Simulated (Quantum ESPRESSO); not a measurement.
# Thickness dependence of 1T-BiTeI, part 3 of 7

What does each added layer of 1T-BiTeI bring in screening, and what does it do to the gap?

Quantum ESPRESSO 7.5; plane-wave DFT, PBE, GBRV ultrasoft pseudopotentials.

So far. Step 2 (Variable-cell relaxation, 1 layer):  The last row is no step: it is a fresh SCF in the final cell with a new plane-wave basis, +0 meV from the row before. Step 3 (Self-consistent run, 1 layer: no field): The run needed 13 iterations to bring the estimated error under 1e-09 Ry; the largest force on any atom, held or free, is 0.10 eV/Å.

### 6. SCF with pw.x, 1 layer: field −0.1 V/Å

The field is reversed. With a mirror plane this checks symmetry and convergence alone; for a polar sheet it tests linearity.

Input file n1.f2.in:

```
&control
  prefix = 'n1.f2'
  outdir = './out'
  pseudo_dir = './pseudo'
  calculation = 'scf'
  tprnfor = .true.
  tefield = .true.
  dipfield = .true.
/
&system
  ibrav = 0
  nat = 3
  ntyp = 3
  ecutwfc = 40
  ecutrho = 200
  occupations = 'smearing'
  smearing = 'fd'
  degauss = 0.004
  edir = 3
  emaxpos = 0.97
  eopreg = 0.04
  eamp = -0.00194469
  nbnd = 18
/
&electrons
  conv_thr = 1e-09
  mixing_beta = 0.4
  electron_maxstep = 120
  mixing_mode = 'plain'
  startingpot = 'file'
/
ATOMIC_SPECIES
  I   126.9045  i_pbe_v1.uspp.F.UPF
  Bi  208.9804  bi_pbe_v1.uspp.F.UPF
  Te  127.6000  te_pbe_v1.uspp.F.UPF
CELL_PARAMETERS angstrom
  4.34046432100000 0.00000000000000 0.00000000000000
  -2.17023216000000 3.75895236600000 0.00000000000000
  0.00000000000000 0.00000000000000 20.22564813900000
ATOMIC_POSITIONS crystal
  I   0.666666666700 0.333333333300 0.403895890000
  Bi  0.000000000000 0.000000000000 0.507030497600
  Te  0.333333333300 0.666666666700 0.592645241100
K_POINTS automatic
  6 6 1 0 0 0
```

Launch:

```sh
cp -r out/n1.f0.save out/n1.f2.save
OMP_NUM_THREADS=1 mpirun -n 4 pw.x -nk 2 -in n1.f2.in > n1.f2.out
```

The log of the run:

```text
[banner, memory and clock lines left out]
Program PWSCF v.7.5 starts
[citation notice left out]

[...]
bravais-lattice index     =            0
     lattice parameter (alat)  =       8.2023  a.u.
     unit-cell volume          =    2226.9069 (a.u.)^3
     number of atoms/cell      =            3
     number of atomic types    =            3
     number of electrons       =        28.00
     number of Kohn-Sham states=           18
     kinetic-energy cutoff     =      40.0000  Ry
     charge density cutoff     =     200.0000  Ry
     scf convergence threshold =      1.0E-09
     mixing beta               =       0.4000
     number of iterations used =            8  plain     mixing
     Exchange-correlation= SLA  PW   PBE  PBE
                           (   1   4   3   4   0   0   0)

[...]
PseudoPot. # 1 for I  read from file:
     ./pseudo/i_pbe_v1.uspp.F.UPF
     Pseudo is Ultrasoft + core correction, Zval =  7.0
     Generated by new atomic code, or converted to UPF format
     Using radial grid of  893 points,  6 beta functions with:
                l(1) =   0
                l(2) =   0
                l(3) =   1
                l(4) =   1
                l(5) =   2
                l(6) =   2
     Q(r) pseudized with  8 coefficients,  rinner =    1.500   1.500   1.500
                                                       1.500   1.500

     PseudoPot. # 2 for Bi read from file:
     ./pseudo/bi_pbe_v1.uspp.F.UPF
     Pseudo is Ultrasoft + core correction, Zval = 15.0
     Generated by new atomic code, or converted to UPF format
     Using radial grid of  899 points,  6 beta functions with:
                l(1) =   0
                l(2) =   0
                l(3) =   1
                l(4) =   1
                l(5) =   2
                l(6) =   2
     Q(r) pseudized with  6 coefficients,  rinner =    1.000   1.000   1.000
                                                       1.000   1.000

     PseudoPot. # 3 for Te read from file:
     ./pseudo/te_pbe_v1.uspp.F.UPF
     Pseudo is Ultrasoft + core correction, Zval =  6.0
     Generated by new atomic code, or converted to UPF format
     Using radial grid of  891 points,  5 beta functions with:
                l(1) =   0
                l(2) =   0
                l(3) =   1
                l(4) =   1
                l(5) =   2
     Q(r) pseudized with  6 coefficients,  rinner =    1.800   1.800   1.800
                                                       1.800   1.800

     atomic species   valence    mass     pseudopotential
     I                 7.00   126.90450     I ( 1.00)
     Bi               15.00   208.98040     Bi( 1.00)
     Te                6.00   127.60000     Te( 1.00)

     No symmetry found

[...]
number of k points=    20  Fermi-Dirac smearing, width (Ry)=  0.0040
[...]
Dense  grid:   106433 G-vectors     FFT dimensions: (  40,  40, 180)

     Smooth grid:    76353 G-vectors     FFT dimensions: (  36,  36, 160)

     Check: negative core charge=   -0.000003

     The initial density is read from file :
     ./out/n1.f2.save/charge-density

     negative rho (up, down):  4.505E-02 0.000E+00

     Adding external electric field

     Computed dipole along edir(3) :
        Dipole                0.0651 Ry au,          0.1656 Debye
        Dipole field          0.0004 Ry au,

        E field amplitude [Ha a.u.]: -1.9447E-03
        Potential amp.       -0.1697 Ry
        Total length         36.6921 bohr

     Starting wfcs are   17 randomized atomic wfcs +    1 random wfcs

     per-process dynamical memory:    53.1 Mb

     Self-consistent Calculation

     iteration #  1     ecut=    40.00 Ry     beta= 0.40
     Davidson diagonalization with overlap
     c_bands:  1 eigenvalues not converged
     c_bands:  1 eigenvalues not converged
     ethr =  1.00E-05,  avg # of iterations = 16.1

     negative rho (up, down):  4.498E-02 0.000E+00

     Adding external electric field

     Computed dipole along edir(3) :
        Dipole               -0.3545 Ry au,         -0.9011 Debye
        Dipole field         -0.0020 Ry au,

        E field amplitude [Ha a.u.]: -1.9447E-03
        Potential amp.        0.0041 Ry
        Total length         36.6921 bohr

     total energy              =    -277.49077469 Ry
     estimated scf accuracy    <       0.02243397 Ry

     iteration #  2     ecut=    40.00 Ry     beta= 0.40
[...]
negative rho (up, down):  4.506E-02 0.000E+00

[...]
Dipole               -0.0398 Ry au,         -0.1011 Debye
[...]
E field amplitude [Ha a.u.]: -1.9447E-03
[...]
total energy              =    -277.48011112 Ry
     estimated scf accuracy    <       0.30826111 Ry

     iteration #  3     ecut=    40.00 Ry     beta= 0.40
[...]
negative rho (up, down):  4.504E-02 0.000E+00

[...]
Dipole               -0.0357 Ry au,         -0.0908 Debye
[...]
E field amplitude [Ha a.u.]: -1.9447E-03
[...]
total energy              =    -277.50285848 Ry
     estimated scf accuracy    <       0.00027451 Ry

     iteration #  4     ecut=    40.00 Ry     beta= 0.40
[...]
negative rho (up, down):  4.504E-02 0.000E+00

[...]
Dipole               -0.0374 Ry au,         -0.0951 Debye
[...]
E field amplitude [Ha a.u.]: -1.9447E-03
[...]
total energy              =    -277.50293378 Ry
     estimated scf accuracy    <       0.00001391 Ry

     iteration #  5     ecut=    40.00 Ry     beta= 0.40
[...]
negative rho (up, down):  4.504E-02 0.000E+00

[...]
Dipole               -0.0384 Ry au,         -0.0975 Debye
[...]
E field amplitude [Ha a.u.]: -1.9447E-03
[...]
total energy              =    -277.50294048 Ry
     estimated scf accuracy    <       0.00000067 Ry

     iteration #  6     ecut=    40.00 Ry     beta= 0.40
[...]
negative rho (up, down):  4.504E-02 0.000E+00

[...]
Dipole               -0.0387 Ry au,         -0.0985 Debye
[...]
E field amplitude [Ha a.u.]: -1.9447E-03
[...]
total energy              =    -277.50294076 Ry
     estimated scf accuracy    <       0.00000021 Ry

     iteration #  7     ecut=    40.00 Ry     beta= 0.40
[...]
negative rho (up, down):  4.504E-02 0.000E+00

[...]
Dipole               -0.0389 Ry au,         -0.0989 Debye
[...]
E field amplitude [Ha a.u.]: -1.9447E-03
[...]
total energy              =    -277.50294078 Ry
     estimated scf accuracy    <       0.00000003 Ry

     iteration #  8     ecut=    40.00 Ry     beta= 0.40
[...]
negative rho (up, down):  4.504E-02 0.000E+00

[...]
Dipole               -0.0389 Ry au,         -0.0989 Debye
[...]
E field amplitude [Ha a.u.]: -1.9447E-03
[...]
total energy              =    -277.50294079 Ry
     estimated scf accuracy    <          4.8E-09 Ry

     iteration #  9     ecut=    40.00 Ry     beta= 0.40
[...]
negative rho (up, down):  4.504E-02 0.000E+00

[...]
Dipole               -0.0389 Ry au,         -0.0988 Debye
[...]
E field amplitude [Ha a.u.]: -1.9447E-03
[...]
End of self-consistent calculation

          k = 0.0000 0.0000 0.0000 (  9503 PWs)   bands (ev):

   -24.4945 -24.4945 -24.4878 -24.4823 -24.4823 -14.6099 -13.2283 -10.0455
    -3.7386  -2.9584  -2.9584  -2.4363  -2.3268  -2.3268  -0.3263   0.3330
     0.3330   2.7173

          k = 0.0000 0.1925 0.0000 (  9536 PWs)   bands (ev):

   -24.4961 -24.4908 -24.4858 -24.4842 -24.4826 -14.4119 -13.1139 -10.2374
    -4.3132  -3.6816  -3.3826  -3.0800  -2.3824  -1.9994   0.0572   0.7007
     0.8940   3.0248

[...]
the Fermi energy is    -1.1096 ev

!    total energy              =    -277.50294079 Ry
     estimated scf accuracy    <          1.8E-10 Ry
     smearing contrib. (-TS)   =      -0.00000000 Ry
     internal energy E=F+TS    =    -277.50294079 Ry

     The total energy is F=E-TS. E is the sum of the following terms:
     one-electron contribution =    -677.36810718 Ry
     hartree contribution      =     344.59108849 Ry
     xc contribution           =    -127.41326050 Ry
     ewald contribution        =     182.68748107 Ry
     electric field correction =      -0.00014266 Ry

     convergence has been achieved in   9 iterations

     negative rho (up, down):  4.504E-02 0.000E+00

     Forces acting on atoms (cartesian axes, Ry/au):

     atom    1 type  1   force =     0.00000007   -0.00000019   -0.00282396
     atom    2 type  2   force =    -0.00000015    0.00000043   -0.00123359
     atom    3 type  3   force =     0.00000008   -0.00000024    0.00405755

     Total force =     0.005095     Total SCF correction =     0.000049

[...]
```

Wall time 26 s (4 MPI ranks of Arm Neoverse V1, shared host); peak memory 0.62 GiB.

Numbers from this step:

```
free energy                          : -3775.6199 eV
Fermi energy                         : -1.110 eV
dipole along the normal              : -0.02057 e·Å
valence top, on the run's zero       : -1.999 eV
conduction bottom, on the run's zero : -0.3263 eV
gap by band count                    : 1.673 eV
```

### 7. Potential by pp.x, 1 layer

Input file n1.f1.pot.in:

```
&inputpp
  prefix = 'n1.f1'
  outdir = './out'
  filplot = 'n1.f1.pot.dat'
  plot_num = 11
/
```

Launch:

```sh
OMP_NUM_THREADS=1 mpirun -n 4 pp.x -in n1.f1.pot.in > n1.f1.pot.out
```

Wall time 1.3 s (4 MPI ranks); peak memory 0.12 GiB.

This step gave:

* slope of the potential above: 0.1001 eV/Å
* upper vacuum line continued to the top atoms, over the valence top: 5.460 eV
* slope of the potential below: 0.09997 eV/Å
* lower vacuum line continued to the bottom atoms, over the valence top: 6.072 eV

The slope in the vacuum is 0.100 eV/Å for an applied 0.10 V/Å, as it should be.

(Continued in part 4 of 7.)

[Logs are printed without paths, hosts, clocks, repeated set-up lines and the standing remarks that a program may print on its own settings, such as how far it seeks lower states.]

[Hosts, paths, dates, database ids (printed as entryN), source tags and the programs' standing remarks are cut or masked in the printed files.]

[Maps of the electrostatic potential energy from the unnamed code leave out the sawtooth potential of an applied field or a dipole correction, so their vacuum need not be flat; planar profiles and work functions include it.]
